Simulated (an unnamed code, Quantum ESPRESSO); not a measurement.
# 1T-HfSSe, 2 layers, AA stacking: the gap along the path at a withheld member of a series

Method. Quantum ESPRESSO 7.5, PBE, GBRV ultrasoft. Cell and atoms are relaxed without a field with a D3(BJ) correction and then held. Sawtooth field with dipole correction, 17 Å of vacuum in the starting cell, Fermi-Dirac smearing of 0.002 Ry; bands along a path at each field. The series steps the field along the normal.

```tsv
field along the normal	gap along the path (eV)
0 V/Å	0.693
0.05 V/Å	0.685
0.2 V/Å	0.579
0.3 V/Å	0.492
0.4 V/Å	0.404
```

**Question.** What is the gap along the path at 0.1 V/Å?

**Worked estimate.** The rows at 0.05 V/Å and 0.2 V/Å give a slope of (0.579 − (0.685))/(0.2 − (0.05)) = −0.7067, so a straight line gives 0.650 eV. A parabola through these and the row at 0 V/Å gives 0.663 eV.

**The withheld run.** 0.656 eV. The line misses by −0.006 and the parabola by +0.007 eV.

**Limits.** Ions are held; semilocal gaps are too small; in strong fields empty levels can belong to the vacuum; one stacking. Members without a usable value, or on the other side of zero field or charge, are not listed.

Measured cost of this study's runs, whether or not they are used above (PBE, HfSeS, 6 atoms), all on 4 MPI ranks of Arm Neoverse V1, shared host:

| program | run | k-mesh | cutoff | runs | wall time |
| --- | --- | --- | --- | --- | --- |
| Quantum ESPRESSO's pw.x | SCF | 12×12×1 | 40 Ry | 11 | 3 to 6.1 min each |
| Quantum ESPRESSO's pp.x | post-processing | – | – | 11 | 1.4 to 1.5 s each |
| Quantum ESPRESSO's pw.x | bands at fixed density | – | 40 Ry | 11 | 67 to 72 s each |

Each time is that of one step. Some steps read the files of earlier runs, which need not all be listed here.

[Logs are printed without paths, hosts, clocks, repeated set-up lines and the standing remarks that a program may print on its own settings, such as how far it seeks lower states.]
